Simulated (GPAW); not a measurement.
# 2H-CrTe2 monolayer in an electric field

Aim: the dipole that a field along the normal induces in 2H-CrTe2 monolayer.

Main program and level: GPAW 26.7.0; GPAW, PAW setups; layer in a repeated cell with vacuum, relaxation of atoms and in-plane cell, in the first sound run; inputs show where later runs differ.

## 1. Starting point

The cell holds 3 atoms: 2 Te and 1 Cr. Its edges and angles: a = 3.690 Å, b = 3.690 Å, c = 19.155 Å, α = 90.0°, β = 90.0°, γ = 120.0°. Vacuum lies along c.

Structure file:

```cif
data_structure
_symmetry_space_group_name_H-M 'P 1'
_symmetry_Int_Tables_number 1
_cell_length_a 3.6900
_cell_length_b 3.6900
_cell_length_c 19.1554
_cell_angle_alpha 90.000
_cell_angle_beta 90.000
_cell_angle_gamma 120.000
_cell_volume 225.88
loop_
_atom_site_label
_atom_site_type_symbol
_atom_site_fract_x
_atom_site_fract_y
_atom_site_fract_z
_atom_site_occupancy
Te1 Te 0.33333 0.66667 0.41764 1
Cr2 Cr 0.00000 0.00000 0.50000 1
Te3 Te 0.33333 0.66667 0.58236 1
```

## 2. Relaxing the atoms

Forces are removed first; all later runs use this geometry.

Contents of run.py:

```python
import json
import numpy as np
from ase import Atoms
from ase.filters import FrechetCellFilter
from ase.optimize import BFGS
from gpaw import GPAW, PW

slab = Atoms(
    ['Te', 'Cr', 'Te'],
    positions=[
        [-0.00000, 2.13042, 8.00000],
        [0.00000, 0.00000, 9.57769],
        [-0.00000, 2.13042, 11.15538]],
    cell=[[3.69, 0.0, 0.0], [-1.845, 3.19563, 0.0], [0.0, 0.0, 19.1554]],
    pbc=[True, True, True])

slab.calc = GPAW(mode=PW(600), xc='PBE', kpts={'size': (9, 9, 1), 'gamma': True},
                 occupations={'name': 'fermi-dirac', 'width': 0.05}, nbands='160%',
                 convergence={'density': 1e-05}, maxiter=200,
                 symmetry={'tolerance': 1e-3}, txt='slab.txt')
result = {}
# The in-plane cell is free; stress needs a cell that repeats along all three vectors
path = []
opt = BFGS(FrechetCellFilter(slab, mask=[1, 1, 0, 0, 0, 1]), maxstep=0.2)
opt.attach(lambda: path.append((slab.get_potential_energy(), slab.positions.tolist(), slab.get_forces().tolist())))
result['relaxed'] = bool(opt.run(fmax=0.02, steps=45))
result['path'] = path
result['cell'] = slab.cell.tolist()
print('in-plane lattice', slab.cell.cellpar().round(4)[[0, 1, 5]])
energy = slab.get_potential_energy()
fermi = slab.calc.get_fermi_level()
v = slab.calc.get_electrostatic_potential().mean((0, 1)) - fermi
n = slab.calc.get_pseudo_density().mean((0, 1))
L = slab.cell[2, 2]
z = np.arange(len(v)) * L / len(v)
low, high = slab.positions[:, 2].min(), slab.positions[:, 2].max()
below, above = np.interp([low - 5.8, high + 5.8], z, v)
slopes = [np.interp(x, z, np.gradient(v, z)) for x in (low - 5.8, high + 5.8)]
eps = np.array([[slab.calc.get_eigenvalues(k, s) for k in range(len(slab.calc.get_ibz_k_points()))]
                for s in range(slab.calc.get_number_of_spins())]) - fermi
top, bottom = eps[eps < 0].max(), eps[eps > 0].min()
dipole = slab.get_dipole_moment()[2]
print(f'energy {energy:.4f} eV, Fermi level {fermi:.4f} eV, dipole {dipole:.5f} e A')
print(f'potential 5.8 A off the faces, from the Fermi level: lower {below:.4f} eV, upper {above:.4f} eV')
print(f'slope of the potential there: lower {slopes[0]:.5f}, upper {slopes[1]:.5f} eV/A')
print(f'nearest levels on the mesh: {top:.4f} and {bottom:.4f} eV')
print('magnetic moment', round(slab.get_magnetic_moment(), 3))
result.update(energy=energy, fermi=fermi, dipole=dipole, below=below, above=above, slopes=slopes, edges=[top, bottom],
              z=z.tolist(), v=v.tolist(), n=n.tolist(), positions=slab.positions.tolist(),
              forces=slab.get_forces(apply_constraint=False).tolist(), moments=slab.get_magnetic_moments().tolist())
json.dump(result, open('result.json', 'w'))
```

The run is started by

```sh
> OMP_NUM_THREADS=1 OPENBLAS_NUM_THREADS=1 python run.py
```

Output:

```text
Step          Energy          fmax
BFGS:    0      -15.845128        0.878419
BFGS:    1      -15.886406        0.852522
BFGS:    2      -16.109750        0.390925
BFGS:    3      -16.116626        0.240950
BFGS:    4      -16.120798        0.158481
BFGS:    5      -16.123090        0.048337
BFGS:    6      -16.123235        0.009176
in-plane lattice [  3.4714   3.4714 120.    ]
energy -16.1231 eV, Fermi level -0.2083 eV, dipole -0.00064 e A
potential 5.8 A off the faces, from the Fermi level: lower 4.5756 eV, upper 4.5764 eV
slope of the potential there: lower -0.00014, upper -0.00026 eV/A
nearest levels on the mesh: -0.2644 and 0.2614 eV
magnetic moment 0.0
```

Elapsed: 2.1 min, on 1 thread of AMD EPYC 7B13 (Zen 3), shared host; peak memory 0.38 GiB.

This run has no spin polarisation, although Cr can carry a moment.

This step gave:

| Quantity | Value |
| --- | --- |
| dipole along the normal | -6.43e-4 e·Å |
| levels nearest the Fermi level on the mesh | -0.2644, 0.2614 eV from the Fermi level |

Electrostatic potential energy of an electron (without an applied field's), less the Fermi level, planar mean against z:

z (Å), electrostatic potential energy of an electron (without an applied field's), less the Fermi level, planar mean (eV) and a bar from the least value:
```
      0.0        4.6 ##############################
      0.5        4.6 ##############################
      1.0        4.6 ##############################
      1.5        4.6 ##############################
      2.0        4.6 ##############################
      2.5        4.6 ##############################
      3.0        4.6 ##############################
      3.5        4.6 ##############################
      4.0        4.6 ##############################
      4.5        4.6 ##############################
      5.0        4.6 ##############################
      5.5        4.5 ##############################
      6.0        4.2 ##############################
      6.5        3.1 ############################
      7.0       -1.3 #######################
      7.5      -14.0 ########
      8.0      -20.7 
      8.5       -7.6 ################
      9.0       -4.9 ###################
      9.5      -11.4 ###########
     10.0       -6.8 #################
     10.5       -5.1 ###################
     11.0      -17.1 ####
     11.5      -18.7 ##
     12.0       -4.2 ####################
     12.5        2.2 ###########################
     13.0        4.0 #############################
     13.5        4.4 ##############################
     14.0        4.5 ##############################
     14.5        4.6 ##############################
     15.0        4.6 ##############################
     15.5        4.6 ##############################
     16.0        4.6 ##############################
     16.5        4.6 ##############################
     17.0        4.6 ##############################
     17.5        4.6 ##############################
     18.0        4.6 ##############################
     18.5        4.6 ##############################
     19.0        4.6 ##############################
```

The pseudo valence density, planar mean oscillates, so the rows of the table below give means over windows of 1.11 Å about each position, cut where the curve ends. Its maxima inside the range that stand out by 2 % of the span (Å: e/Å³): 7.4: 0.309, 8.4: 0.371, 9.6: 0.478, 10.8: 0.371, 11.8: 0.309. Its minima: 7.9: 0.107, 8.9: 0.333, 10.3: 0.333, 11.3: 0.107.

Table of pseudo valence density, planar mean by z; means over each step:

| z (Å) | pseudo valence density, planar mean (e/Å³) |
| --- | --- |
| 2.77 | 3.6e-6 |
| 3.88 | 7.0e-5 |
| 4.99 | 0.00150 |
| 6.10 | 0.0311 |
| 7.21 | 0.216 |
| 8.32 | 0.284 |
| 9.43 | 0.402 |
| 10.54 | 0.335 |
| 11.65 | 0.217 |
| 12.76 | 0.0653 |
| 13.87 | 0.00326 |
| 14.98 | 1.6e-4 |
| 16.09 | 7.7e-6 |

The relaxation lowered the energy of the cell by 0.283 eV (energies extrapolated to zero smearing; the optimiser's log prints free energies). The largest force left on a free atom is 0.0092 eV/Å.

## 3. Plane waves, PBE

With the geometry fixed, the planar mean of the potential gives the vacuum level on each side.

This step: GPAW, PAW setups; slab in vacuum (GPAW 26.7.0).

The cell differs from the one that the last finished run ended in (c 19.155 → 19.410 Å).

run.py: that of step 2 with these lines changed.

```diff
@@ -3,4 +3,2 @@
 from ase import Atoms
-from ase.filters import FrechetCellFilter
-from ase.optimize import BFGS
 from gpaw import GPAW, PW
@@ -10,21 +8,14 @@
     positions=[
-        [-0.00000, 2.13042, 8.00000],
-        [0.00000, 0.00000, 9.57769],
-        [-0.00000, 2.13042, 11.15538]],
-    cell=[[3.69, 0.0, 0.0], [-1.845, 3.19563, 0.0], [0.0, 0.0, 19.1554]],
-    pbc=[True, True, True])
+        [-0.00000, 2.00418, 8.00000],
+        [0.00000, -0.00000, 9.70527],
+        [-0.00000, 2.00418, 11.41055]],
+    cell=[[3.47135, -0.0, 0.0], [-1.73568, 3.00628, 0.0], [0.0, 0.0, 19.4105]],
+    pbc=[True, True, False])
 
-slab.calc = GPAW(mode=PW(600), xc='PBE', kpts={'size': (9, 9, 1), 'gamma': True},
+slab.calc = GPAW(mode=PW(400), xc='PBE', kpts={'size': (9, 9, 1), 'gamma': True},
                  occupations={'name': 'fermi-dirac', 'width': 0.05}, nbands='160%',
                  convergence={'density': 1e-05}, maxiter=200,
+                 poissonsolver={'dipolelayer': 'xy'},
                  symmetry={'tolerance': 1e-3}, txt='slab.txt')
 result = {}
-# The in-plane cell is free; stress needs a cell that repeats along all three vectors
-path = []
-opt = BFGS(FrechetCellFilter(slab, mask=[1, 1, 0, 0, 0, 1]), maxstep=0.2)
-opt.attach(lambda: path.append((slab.get_potential_energy(), slab.positions.tolist(), slab.get_forces().tolist())))
-result['relaxed'] = bool(opt.run(fmax=0.02, steps=45))
-result['path'] = path
-result['cell'] = slab.cell.tolist()
-print('in-plane lattice', slab.cell.cellpar().round(4)[[0, 1, 5]])
 energy = slab.get_potential_energy()
```

Output:

```text
energy -16.0672 eV, Fermi level -0.2639 eV, dipole 0.00005 e A
potential 5.8 A off the faces, from the Fermi level: lower 4.5795 eV, upper 4.5704 eV
slope of the potential there: lower 0.00006, upper -0.00006 eV/A
nearest levels on the mesh: -0.2641 and 0.2612 eV
magnetic moment 0.0
```

Elapsed: 18 s, on 1 thread; peak memory 0.18 GiB.

This step gave:

| Quantity | Value |
| --- | --- |
| dipole along the normal | 5.07e-5 e·Å |
| levels nearest the Fermi level on the mesh | -0.2641, 0.2612 eV from the Fermi level |
| upper work function | 4.570 eV |
| lower work function | 4.580 eV |
| upper ionisation energy | 4.835 eV |

Table of electrostatic potential energy of an electron (without an applied field's), less the Fermi level, planar mean by z:

| z (Å) | electrostatic potential energy of an electron (without an applied field's), less the Fermi level, planar mean (eV) |
| --- | --- |
| 0.0 | 4.57 |
| 0.5 | 4.58 |
| 1.0 | 4.58 |
| 1.5 | 4.58 |
| 2.0 | 4.58 |
| 2.5 | 4.58 |
| 3.0 | 4.58 |
| 3.5 | 4.58 |
| 4.0 | 4.58 |
| 4.5 | 4.58 |
| 5.0 | 4.56 |
| 5.5 | 4.51 |
| 6.0 | 4.31 |
| 6.5 | 3.50 |
| 7.0 | 0.384 |
| 7.5 | -9.93 |
| 8.0 | -21.8 |
| 8.5 | -10.7 |
| 9.0 | -4.22 |
| 9.5 | -10.1 |
| 10.0 | -8.79 |
| 10.5 | -4.27 |
| 11.0 | -13.3 |
| 11.5 | -21.2 |
| 12.0 | -7.33 |
| 12.5 | 1.27 |
| 13.0 | 3.73 |
| 13.5 | 4.36 |
| 14.0 | 4.52 |
| 14.5 | 4.56 |
| 15.0 | 4.57 |
| 15.5 | 4.57 |
| 16.0 | 4.57 |
| 16.5 | 4.57 |
| 17.0 | 4.57 |
| 17.5 | 4.57 |
| 18.0 | 4.57 |
| 18.5 | 4.57 |
| 19.0 | 4.57 |

The pseudo valence density, planar mean oscillates, so the rows of the table below give means over windows of 1.08 Å about each position, cut where the curve ends. Its maxima inside the range that stand out by 2 % of the span (Å: e/Å³): 7.5: 0.303, 8.6: 0.375, 9.7: 0.477, 10.8: 0.375, 11.9: 0.303. Its minima: 8.0: 0.106, 9.1: 0.333, 10.4: 0.333, 11.4: 0.106.

Table of pseudo valence density, planar mean by z; means over each step:

| z (Å) | pseudo valence density, planar mean (e/Å³) |
| --- | --- |
| 3.78 | 3.7e-5 |
| 4.86 | 7.1e-4 |
| 5.94 | 0.0141 |
| 7.02 | 0.172 |
| 8.10 | 0.239 |
| 9.18 | 0.378 |
| 10.26 | 0.376 |
| 11.34 | 0.237 |
| 12.42 | 0.166 |
| 13.50 | 0.0130 |
| 14.58 | 6.6e-4 |
| 15.66 | 3.5e-5 |

The layer is gapped, so the Fermi level lies somewhere inside the gap, set by smearing and numerics, and these work functions are no property of the material; the band edges below the vacuum level are. The potential is flat to 6.0e-5 eV/Å where it is read, so the vacuum is wide enough.

## 4. In a field

A uniform field along the normal polarises the slab; the atoms stay fixed, so this is the electronic response alone.

run.py: that of step 3 with these lines changed.

```diff
@@ -4,2 +4,3 @@
 from gpaw import GPAW, PW
+from gpaw.external import ConstantElectricField
 
@@ -18,2 +19,3 @@
                  poissonsolver={'dipolelayer': 'xy'},
+                 external=ConstantElectricField(-0.2, [0, 0, 1]),
                  symmetry={'tolerance': 1e-3}, txt='slab.txt')
```

Output:

```text
energy -16.0744 eV, Fermi level -0.2663 eV, dipole -0.07130 e A
potential 5.8 A off the faces, from the Fermi level: lower 3.9607 eV, upper 5.1970 eV
slope of the potential there: lower 0.00007, upper -0.00003 eV/A
nearest levels on the mesh: -0.2641 and 0.2612 eV
magnetic moment 0.0
```

The job ended after 53 s (1 thread; peak memory 0.24 GiB).

Numbers from this step:

| Quantity | Value |
| --- | --- |
| dipole along the normal | -0.07130 e·Å |
| potential below the slab, the applied field's own ramp left out | 3.961 eV from the Fermi level |
| potential above the slab, the applied field's own ramp left out | 5.197 eV from the Fermi level |

Table of electrostatic potential energy of an electron (without an applied field's), less the Fermi level, planar mean by z:

z (Å), electrostatic potential energy of an electron (without an applied field's), less the Fermi level, planar mean (eV) and a bar from the least value:
```
      0.0        4.6 #############################
      0.5        4.0 #############################
      1.0        4.0 #############################
      1.5        4.0 #############################
      2.0        4.0 #############################
      2.5        4.0 #############################
      3.0        4.0 #############################
      3.5        4.0 #############################
      4.0        4.0 #############################
      4.5        4.0 #############################
      5.0        3.9 #############################
      5.5        3.9 #############################
      6.0        3.7 ############################
      6.5        2.9 ############################
      7.0       -0.1 ########################
      7.5      -10.4 #############
      8.0      -22.1 
      8.5      -10.9 ############
      9.0       -4.4 ####################
      9.5      -10.2 #############
     10.0       -8.7 ###############
     10.5       -4.1 ####################
     11.0      -13.0 ##########
     11.5      -20.8 #
     12.0       -6.9 #################
     12.5        1.8 ##########################
     13.0        4.3 #############################
     13.5        5.0 ##############################
     14.0        5.1 ##############################
     14.5        5.2 ##############################
     15.0        5.2 ##############################
     15.5        5.2 ##############################
     16.0        5.2 ##############################
     16.5        5.2 ##############################
     17.0        5.2 ##############################
     17.5        5.2 ##############################
     18.0        5.2 ##############################
     18.5        5.2 ##############################
     19.0        5.2 ##############################
```

The dipole is now -0.0713 e Å, against 5.1e-5 in the run without a field.

## 5. In a field

run.py: that of step 4 with these lines changed.

```diff
@@ -19,3 +19,3 @@
                  poissonsolver={'dipolelayer': 'xy'},
-                 external=ConstantElectricField(-0.2, [0, 0, 1]),
+                 external=ConstantElectricField(-0.1, [0, 0, 1]),
                  symmetry={'tolerance': 1e-3}, txt='slab.txt')
```

Output:

```text
energy -16.0690 eV, Fermi level -0.2645 eV, dipole -0.03564 e A
potential 5.8 A off the faces, from the Fermi level: lower 4.2670 eV, upper 4.8850 eV
slope of the potential there: lower 0.00006, upper -0.00004 eV/A
nearest levels on the mesh: -0.2641 and 0.2612 eV
magnetic moment 0.0
```

Elapsed: 51 s, on 1 thread; peak memory 0.24 GiB.

This step gave:

```
dipole along the normal                                         : -0.03564 e·Å
potential below the slab, the applied field's own ramp left out : 4.267 eV from the Fermi level
potential above the slab, the applied field's own ramp left out : 4.885 eV from the Fermi level
```

Electrostatic potential energy of an electron (without an applied field's), less the Fermi level, planar mean against z:

| z (Å) | electrostatic potential energy of an electron (without an applied field's), less the Fermi level, planar mean (eV) |
| --- | --- |
| 0.0 | 4.58 |
| 0.5 | 4.27 |
| 1.0 | 4.27 |
| 1.5 | 4.27 |
| 2.0 | 4.27 |
| 2.5 | 4.27 |
| 3.0 | 4.27 |
| 3.5 | 4.27 |
| 4.0 | 4.27 |
| 4.5 | 4.26 |
| 5.0 | 4.25 |
| 5.5 | 4.20 |
| 6.0 | 4.01 |
| 6.5 | 3.22 |
| 7.0 | 0.127 |
| 7.5 | -10.1 |
| 8.0 | -22.0 |
| 8.5 | -10.8 |
| 9.0 | -4.29 |
| 9.5 | -10.1 |
| 10.0 | -8.76 |
| 10.5 | -4.19 |
| 11.0 | -13.1 |
| 11.5 | -21.0 |
| 12.0 | -7.11 |
| 12.5 | 1.53 |
| 13.0 | 4.02 |
| 13.5 | 4.67 |
| 14.0 | 4.83 |
| 14.5 | 4.87 |
| 15.0 | 4.88 |
| 15.5 | 4.88 |
| 16.0 | 4.88 |
| 16.5 | 4.88 |
| 17.0 | 4.88 |
| 17.5 | 4.88 |
| 18.0 | 4.88 |
| 18.5 | 4.88 |
| 19.0 | 4.88 |

The dipole is now -0.0356 e Å, against 5.1e-5 in the run without a field.

## 6. Field on

run.py: that of step 5 with these lines changed.

```diff
@@ -19,3 +19,3 @@
                  poissonsolver={'dipolelayer': 'xy'},
-                 external=ConstantElectricField(-0.1, [0, 0, 1]),
+                 external=ConstantElectricField(-0.05, [0, 0, 1]),
                  symmetry={'tolerance': 1e-3}, txt='slab.txt')
```

Output:

```text
energy -16.0677 eV, Fermi level -0.2641 eV, dipole -0.01782 e A
potential 5.8 A off the faces, from the Fermi level: lower 4.4208 eV, upper 4.7298 eV
slope of the potential there: lower 0.00006, upper -0.00005 eV/A
nearest levels on the mesh: -0.2641 and 0.2612 eV
magnetic moment 0.0
```

The job ended after 50 s (1 thread; peak memory 0.24 GiB).

Electrostatic potential energy of an electron (without an applied field's), less the Fermi level, planar mean against z:

| z (Å) | electrostatic potential energy of an electron (without an applied field's), less the Fermi level, planar mean (eV) |
| --- | --- |
| 0.0 | 4.58 |
| 0.5 | 4.42 |
| 1.0 | 4.42 |
| 1.5 | 4.42 |
| 2.0 | 4.42 |
| 2.5 | 4.42 |
| 3.0 | 4.42 |
| 3.5 | 4.42 |
| 4.0 | 4.42 |
| 4.5 | 4.42 |
| 5.0 | 4.40 |
| 5.5 | 4.36 |
| 6.0 | 4.16 |
| 6.5 | 3.36 |
| 7.0 | 0.253 |
| 7.5 | -10.0 |
| 8.0 | -21.9 |
| 8.5 | -10.7 |
| 9.0 | -4.26 |
| 9.5 | -10.1 |
| 10.0 | -8.77 |
| 10.5 | -4.23 |
| 11.0 | -13.2 |
| 11.5 | -21.1 |
| 12.0 | -7.22 |
| 12.5 | 1.40 |
| 13.0 | 3.88 |
| 13.5 | 4.51 |
| 14.0 | 4.67 |
| 14.5 | 4.72 |
| 15.0 | 4.73 |
| 15.5 | 4.73 |
| 16.0 | 4.73 |
| 16.5 | 4.73 |
| 17.0 | 4.73 |
| 17.5 | 4.73 |
| 18.0 | 4.73 |
| 18.5 | 4.73 |
| 19.0 | 4.72 |

(Continued in part 2 of 2.)

[Logs are printed without paths, hosts, clocks, repeated set-up lines and the standing remarks that a program may print on its own settings, such as how far it seeks lower states.]

[Hosts, paths, dates, database ids (printed as entryN), source tags and the programs' standing remarks are cut or masked in the printed files.]
